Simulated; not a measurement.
# AlPt3N (built on the sites of a database entry of InNi3N): phonon inputs changed, part 2 of 2

Wanted: the effect of changed and faulty phonon settings on AlPt3N (built on the sites of a database entry of InNi3N).

DFT RPBE, scalar-relativistic, plane waves, PAW.

So far, highest frequency on the path or at a solved wavevector (cm⁻¹): step 3 (the dispersion) 513.

The structure was built from a prototype and need not be the compound's stable phase.

### 4. Test: looser force threshold

The change under test: looser force threshold. Small displacements give small forces, which a loose threshold can swamp. Against the base run the input also has finite displacements, to which this key belongs, in place of linear response, in the unit cell and a cap on SCF iterations.

input.yaml

```yaml
crystal:
  lattice:
    - [4.2086436197, 0.0, 0.0]
    - [0.0, 4.2086436197, 0.0]
    - [0.0, 0.0, 4.2086436197]
  atoms:
    - { symbol: Al, position: [0.0, 0.0, 0.0] }
    - { symbol: Pt, position: [0.5, 0.5, 0.0] }
    - { symbol: Pt, position: [0.5, 0.0, 0.5] }
    - { symbol: Pt, position: [0.0, 0.5, 0.5] }
    - { symbol: "N", position: [0.5, 0.5, 0.5] }
kpoints:
  mp_grid: { grid: [8, 8, 8] }
hamiltonian:
  xc: rpbe
scf:
  occupations: { method: methfessel_paxton, width: 0.2 }
  max_iter: 100
output:
  eigenvalues: true
phonons:
  method: fd
  supercell: [1, 1, 1]
  dr2_threshold: 0.0001
  amplitude: 0.002
```

Launch:

```
$ dft run input.yaml --threads 8 --pin off --max-ram 14336MiB --backend cpu --events-out ev --progress --plain --runs-dir out
```

Numbers of over 12 decimals in the logs are rounded to 6 here.

The log of the run:

```text
Warning: phonons.dr2_threshold = 1e-4 eV is looser than this run's default, which is 1e-7 eV or tighter. The error in the forces grows as the threshold's square root, so leave the key out unless less accurate forces are enough
[...]
Crystal: 5 atoms, lattice volume = 74.546 Å³
Basis set: ecut = 420 eV, 1419 PW (Γ), exchange–correlation on 60×60×60 points (8 copies of the dense FFT grid, shifted against one another)
Bands: 38, of which v1, the nominal top of the filled ones, is band 31 counted from 1 (30 counted from 0)
Symmetry: 48 space group operations
k-points: 35 of 512
[...]
SCF iter   1: F=—  HF=-38534.590197 eV  |F-HF|=—  |Δ(HF+E_count)|=         —  Δρ=1.18e-2  dr2=1.35e-1  ethr=1.77e-3  ⟨swp⟩=5.3  Hψ=4622  notcnv=0
[...]
SCF iter   5: F=-38534.560792 eV  HF=-38534.560794 eV  |F-HF|=1.88e-6  |Δ(HF+E_count)|=   3.51e-5  S|Δr|=    0.00e0  Δρ=5.97e-5  dr2=3.26e-6  ethr=1.61e-7  ⟨swp⟩=7.9  Hψ=6900  notcnv=0
SCF 1 converged in 5 iterations: F = -38534.560792 eV  dr2 = 3.26e-6
[...]
Symmetry: 6 space group operations
k-points: 65 of 512 (time reversal used)
[...]
SCF iter   2: F=-38534.560792 eV  HF=-38534.560795 eV  |F-HF|=2.28e-6  |Δ(HF+E_count)|=   4.32e-5  S|Δr|=    0.00e0  Δρ=5.04e-5  dr2=3.47e-6  ethr=1.30e-8  ⟨swp⟩=4.2  Hψ=8669  notcnv=0
SCF 2 converged in 2 iterations: F = -38534.560792 eV  dr2 = 3.47e-6
[...]
SCF iter   2: F=-38534.560788 eV  HF=-38534.560789 eV  |F-HF|=1.55e-6  |Δ(HF+E_count)|=   4.29e-5  S|Δr|=    0.00e0  Δρ=8.80e-5  dr2=4.10e-6  ethr=1.56e-8  ⟨swp⟩=3.5  Hψ=9018  notcnv=0
SCF 3 converged in 2 iterations: F = -38534.560788 eV  dr2 = 4.10e-6
Symmetry: 2 space group operations
k-points: 150 of 512 (time reversal used)
[...]
SCF iter   3: F=-38534.560788 eV  HF=-38534.560788 eV  |F-HF|=8.79e-8  |Δ(HF+E_count)|=   4.64e-7  S|Δr|=    0.00e0  Δρ=1.46e-5  dr2=1.98e-7  ethr=7.32e-9  ⟨swp⟩=4.0  Hψ=20360  notcnv=0
SCF 4 converged in 3 iterations: F = -38534.560788 eV  dr2 = 1.98e-7
WARN: the harmonic batch's force constants are those of the typed 0.002 Å and are not confirmed by those of another step (scf.occupations.method, Limitations): at a shorter step the SCFs' stop would leave too much of the work: a tighter phonons.dr2_threshold lets one be taken
SCF converged after 5 iterations
[...]
Free energy (F): -38534.560792 eV
[...]
Internal energy: -38534.564824 eV  (E = F + TS)
E sigma→0 (E₀):  -38534.561800 eV
Entropy (-TS):   0.004032 eV (0.806 meV/atom)
Fermi energy:    17.156667 eV
[...]
--- Band table (eV; the first three rows and the last of 35) ---
  k-point 0: bands = [... 27 lower, 16.3712, 16.4014, 16.4014, 16.4014, 17.9790, 17.9790, 17.9790, 18.4353, ... 3 higher]
  k-point 1: bands = [... 27 lower, 16.2478, 16.3257, 16.3257, 16.4017, 17.6210, 18.2944, 18.2944, 18.5623, ... 3 higher]
  k-point 2: bands = [... 27 lower, 15.8923, 16.1719, 16.1719, 16.4024, 17.5614, 18.5796, 19.0913, 19.0913, ... 3 higher]
  k-point 34: bands = [... 27 lower, 15.0257, 16.2068, 16.2068, 16.2068, 17.9183, 17.9183, 17.9183, 18.4581, ... 3 higher]
--- Phonons: 3 displaced members + reference (amplitude 0.002 Å, Σ member SCF iterations 7) ---
  symmetry images taken by strict's conditions (phonons.symmetry_images: auto; settled by no image being taken that strict refuses)
  ASR residual: 5.558e-1 → 0.000e0 eV/Å²; symmetrization residual: 1.124e-1 eV/Å²
  largest component of a force at the reference: 1.1e-28 eV/Å
  ASR residual per site (eV/Å²): 5.56e-1 1.35e-1 1.35e-1 1.35e-1 4.07e-1
[...]
```

It took 5.9 s on 8 threads of Arm Neoverse V2, shared host; peak memory 0.64 GiB; 41 s of CPU time.

The run finished. A setting was moved off its sound value on purpose, so it serves as a test and not as the result.

The fault put into the input: a force threshold too loose for the displacement.

### 5. Test: a typed displacement of 0.03 Å

The change under test: a typed displacement of 0.03 Å. A short step drowns in force noise and a long one picks up anharmonic terms. Against the base run the input also has finite displacements, to which this key belongs, in place of linear response, in the unit cell.

input.yaml, as its differences from that of step 4:

```diff
@@ -17,3 +17,2 @@
   occupations: { method: methfessel_paxton, width: 0.2 }
-  max_iter: 100
 output:
@@ -23,3 +22,2 @@
   supercell: [1, 1, 1]
-  dr2_threshold: 0.0001
-  amplitude: 0.002
+  amplitude: 0.03
```

The log of the run:

```text
[...]
Crystal: 5 atoms, lattice volume = 74.546 Å³
Basis set: ecut = 420 eV, 1419 PW (Γ), exchange–correlation on 60×60×60 points (8 copies of the dense FFT grid, shifted against one another)
Bands: 38, of which v1, the nominal top of the filled ones, is band 31 counted from 1 (30 counted from 0)
Symmetry: 48 space group operations
k-points: 35 of 512
[...]
SCF iter   1: F=—  HF=-38534.590197 eV  |F-HF|=—  |Δ(HF+E_count)|=         —  Δρ=1.18e-2  dr2=1.35e-1  ethr=1.77e-3  ⟨swp⟩=5.3  Hψ=4622  notcnv=0
[...]
SCF iter   8: F=-38534.560793 eV  HF=-38534.560793 eV  |F-HF|=2.91e-11  |Δ(HF+E_count)|=  9.75e-10  S|Δr|=    0.00e0  Δρ=6.46e-7  dr2=2.86e-10  ethr=1.61e-12  ⟨swp⟩=7.7  Hψ=4936  notcnv=0
SCF 1 converged in 8 iterations: F = -38534.560793 eV  dr2 = 2.86e-10
[...]
Symmetry: 6 space group operations
k-points: 65 of 512 (time reversal used)
[...]
SCF iter   7: F=-38534.560961 eV  HF=-38534.560961 eV  |F-HF|=7.28e-12  |Δ(HF+E_count)|=  1.96e-10  S|Δr|=    0.00e0  Δρ=2.75e-7  dr2=4.75e-11  ethr=1.00e-12  ⟨swp⟩=4.0  Hψ=8269  notcnv=0
SCF 2 converged in 7 iterations: F = -38534.560961 eV  dr2 = 4.75e-11
[...]
SCF iter   7: F=-38534.559820 eV  HF=-38534.559820 eV  |F-HF|=7.28e-12  |Δ(HF+E_count)|=  8.73e-11  S|Δr|=    0.00e0  Δρ=3.23e-7  dr2=4.67e-11  ethr=1.00e-12  ⟨swp⟩=4.0  Hψ=8223  notcnv=0
SCF 3 converged in 7 iterations: F = -38534.559820 eV  dr2 = 4.67e-11
Symmetry: 2 space group operations
k-points: 150 of 512 (time reversal used)
[...]
SCF iter   8: F=-38534.559603 eV  HF=-38534.559603 eV  |F-HF|=0.00e0  |Δ(HF+E_count)|=  7.28e-12  S|Δr|=    0.00e0  Δρ=9.84e-8  dr2=6.33e-12  ethr=1.00e-12  ⟨swp⟩=4.0  Hψ=16503  notcnv=0
SCF 4 converged in 8 iterations: F = -38534.559603 eV  dr2 = 6.33e-12
the harmonic batch is solved at displacements of 0.015 Å and a dr2 threshold of 1.0e-9 eV too, to whose constants those of the typed 0.03 Å and 1.0e-9 eV are held (scf.occupations.method, Limitations)
SCF iter   1: F=—  HF=-38534.590197 eV  |F-HF|=—  |Δ(HF+E_count)|=         —  Δρ=1.18e-2  dr2=1.35e-1  ethr=1.77e-3  ⟨swp⟩=5.3  Hψ=4622  notcnv=0
[...]
SCF iter   8: F=-38534.560793 eV  HF=-38534.560793 eV  |F-HF|=2.91e-11  |Δ(HF+E_count)|=  9.75e-10  S|Δr|=    0.00e0  Δρ=6.46e-7  dr2=2.86e-10  ethr=1.61e-12  ⟨swp⟩=7.7  Hψ=4936  notcnv=0
SCF 5 converged in 8 iterations: F = -38534.560793 eV  dr2 = 2.86e-10
[...]
SCF iter   7: F=-38534.560835 eV  HF=-38534.560835 eV  |F-HF|=7.28e-12  |Δ(HF+E_count)|=  2.91e-11  S|Δr|=    0.00e0  Δρ=1.48e-7  dr2=1.66e-11  ethr=1.00e-12  ⟨swp⟩=4.0  Hψ=7917  notcnv=0
SCF 6 converged in 7 iterations: F = -38534.560835 eV  dr2 = 1.66e-11
[...]
SCF iter   7: F=-38534.560553 eV  HF=-38534.560553 eV  |F-HF|=0.00e0  |Δ(HF+E_count)|=  2.18e-11  S|Δr|=    0.00e0  Δρ=1.84e-7  dr2=1.74e-11  ethr=1.00e-12  ⟨swp⟩=4.0  Hψ=7974  notcnv=0
SCF 7 converged in 7 iterations: F = -38534.560553 eV  dr2 = 1.74e-11
[...]
SCF iter   7: F=-38534.560497 eV  HF=-38534.560497 eV  |F-HF|=7.28e-12  |Δ(HF+E_count)|=  7.28e-12  S|Δr|=    0.00e0  Δρ=2.30e-7  dr2=3.81e-11  ethr=1.00e-12  ⟨swp⟩=4.0  Hψ=18558  notcnv=0
SCF 8 converged in 7 iterations: F = -38534.560497 eV  dr2 = 3.81e-11
WARN: the harmonic batch is taken at displacements of 0.015 Å and a dr2 threshold of 1.0e-9 eV from here on, in place of the typed 0.03 Å and 1.0e-9 eV, a step that its levels, its solves or its constants may not bear out (scf.occupations.method, Limitations); of what is allowed (1 % of a squared frequency or a pattern's product, and what the solves leave) the two part by 1.86
[...]
SCF iter   1: F=—  HF=-38534.590197 eV  |F-HF|=—  |Δ(HF+E_count)|=         —  Δρ=1.18e-2  dr2=1.35e-1  ethr=1.77e-3  ⟨swp⟩=5.3  Hψ=4622  notcnv=0
[...]
SCF iter   8: F=-38534.560793 eV  HF=-38534.560793 eV  |F-HF|=3.64e-11  |Δ(HF+E_count)|=  9.75e-10  S|Δr|=    0.00e0  Δρ=6.46e-7  dr2=2.86e-10  ethr=1.00e-12  ⟨swp⟩=7.7  Hψ=4988  notcnv=0
SCF 9 converged in 8 iterations: F = -38534.560793 eV  dr2 = 2.86e-10
[...]
SCF iter   6: F=-38534.560804 eV  HF=-38534.560804 eV  |F-HF|=1.46e-11  |Δ(HF+E_count)|=  3.49e-10  S|Δr|=    0.00e0  Δρ=3.85e-7  dr2=6.97e-11  ethr=1.00e-12  ⟨swp⟩=3.0  Hψ=9692  notcnv=0
SCF 10 converged in 6 iterations: F = -38534.560804 eV  dr2 = 6.97e-11
[...]
SCF iter   6: F=-38534.560733 eV  HF=-38534.560733 eV  |F-HF|=1.46e-11  |Δ(HF+E_count)|=  5.09e-10  S|Δr|=    0.00e0  Δρ=4.15e-7  dr2=7.69e-11  ethr=1.00e-12  ⟨swp⟩=3.1  Hψ=10224  notcnv=0
SCF 11 converged in 6 iterations: F = -38534.560733 eV  dr2 = 7.69e-11
[...]
SCF iter   7: F=-38534.560719 eV  HF=-38534.560719 eV  |F-HF|=7.28e-12  |Δ(HF+E_count)|=  7.28e-12  S|Δr|=    0.00e0  Δρ=1.32e-7  dr2=1.29e-11  ethr=1.00e-12  ⟨swp⟩=4.0  Hψ=18113  notcnv=0
SCF 12 converged in 7 iterations: F = -38534.560719 eV  dr2 = 1.29e-11
the harmonic batch is taken at displacements of 0.0075 Å and a dr2 threshold of 5.6e-10 eV from here on, in place of 0.015 Å and 1.0e-9 eV, a step that its levels, its solves or its constants may not bear out (scf.occupations.method, Limitations); of what is allowed (1 % of a squared frequency or a pattern's product, and what the solves leave) the two part by 0.44
SCF converged after 8 iterations
[...]
Free energy (F): -38534.560793 eV
[...]
Internal energy: -38534.564823 eV  (E = F + TS)
E sigma→0 (E₀):  -38534.561801 eV
Entropy (-TS):   0.004029 eV (0.806 meV/atom)
Fermi energy:    17.156095 eV
[...]
--- Band table (eV; the first three rows and the last of 35) ---
  k-point 0: bands = [... 27 lower, 16.3705, 16.4006, 16.4006, 16.4006, 17.9790, 17.9790, 17.9790, 18.4345, ... 3 higher]
  k-point 1: bands = [... 27 lower, 16.2471, 16.3249, 16.3249, 16.4009, 17.6208, 18.2945, 18.2945, 18.5615, ... 3 higher]
  k-point 2: bands = [... 27 lower, 15.8916, 16.1711, 16.1711, 16.4016, 17.5610, 18.5789, 19.0912, 19.0912, ... 3 higher]
  k-point 34: bands = [... 27 lower, 15.0251, 16.2060, 16.2060, 16.2060, 17.9177, 17.9177, 17.9177, 18.4578, ... 3 higher]
[...]
ASR residual: 8.290e-4 → 0.000e0 eV/Å²; symmetrization residual: 1.031e-3 eV/Å²
  largest component of a force at the reference: 9.0e-29 eV/Å
  ASR residual per site (eV/Å²): 3.28e-4 8.29e-4 8.29e-4 8.29e-4 6.64e-4
[...]
```

Wall time 25 s (8 threads); peak memory 0.65 GiB; 3.1 min of CPU time.

Numbers from this step:

```
sum-rule residual before enforcement                    : 8.29e-4 eV/Å²
highest optical mode at the zone centre (no LO-TO term) : 271.3 cm⁻¹
lowest optical zone-centre mode                         : -139.6 cm⁻¹
```

Patterns of degenerate modes are one choice out of their space. The modes at Γ (shares of kinetic energy by element, %) (negative means imaginary):

| mode | frequency (cm⁻¹) | symmetry | Al % | Pt % | N % |
| --- | --- | --- | --- | --- | --- |
| 1 | -139.6 | T1u | 39 | 35 | 26 |
| 2 | -139.6 | T1u | 39 | 35 | 26 |
| 3 | -139.6 | T1u | 39 | 35 | 26 |
| 4 | -96.3 | T2u | 0 | 100 | 0 |
| 5 | -96.3 | T2u | 0 | 100 | 0 |
| 6 | -96.3 | T2u | 0 | 100 | 0 |
| 7 | 0.0 | acoustic | 4 | 93 | 2 |
| 8 | 0.0 | acoustic | 4 | 93 | 2 |
| 9 | 0.0 | acoustic | 4 | 93 | 2 |
| 10 | 61.6 | T1u | 54 | 37 | 9 |
| 11 | 61.6 | T1u | 54 | 37 | 9 |
| 12 | 61.6 | T1u | 54 | 37 | 9 |
| 13 | 271.3 | T1u | 2 | 35 | 63 |
| 14 | 271.3 | T1u | 2 | 35 | 63 |
| 15 | 271.3 | T1u | 2 | 35 | 63 |

With finite displacements and a typed displacement of 0.03 Å in place of linear response, the modes at Γ move by up to 0.1 cm⁻¹. The program judged the typed step too long and went on with 0.0075 Å, as its log says.

### 6. Results

```
highest optical mode at the zone centre (no LO-TO term), base                           : 271 cm⁻¹
lowest optical zone-centre mode, base                                                   : -140 cm⁻¹
highest optical mode at the zone centre (no LO-TO term), a typed displacement of 0.03 Å : 271 cm⁻¹
lowest optical zone-centre mode, a typed displacement of 0.03 Å                         : -140 cm⁻¹
```

Of the tests that ran, the largest move (20.7 cm⁻¹) comes with looser force threshold. With finite displacements and looser force threshold in place of linear response, the modes at Γ move by up to 20.7 cm⁻¹, and the result is not to be trusted. With finite displacements and a typed displacement of 0.03 Å in place of linear response, the modes at Γ move by up to 0.1 cm⁻¹. The program judged the typed step too long and went on with 0.0075 Å, as its log says. The base run itself has imaginary modes: it ran to its end, but the structure is not a minimum. With no gap, or one that is small against the smearing, the frequencies hang on the k mesh and the smearing, most of all near Kohn anomalies. Spin-orbit coupling is left out, which can matter for the heavy elements here. The starting cell was built on a prototype and not taken from a measurement, so the phase need not exist. These are harmonic frequencies at zero temperature: anharmonic shifts, linewidths and thermal expansion are left out.

[Logs are printed without paths, hosts, clocks, repeated set-up lines and the standing remarks that a program may print on its own settings, such as how far it seeks lower states.]

[Hosts, paths, dates, database ids (printed as entryN), source tags and the programs' standing remarks are cut or masked in the printed files.]
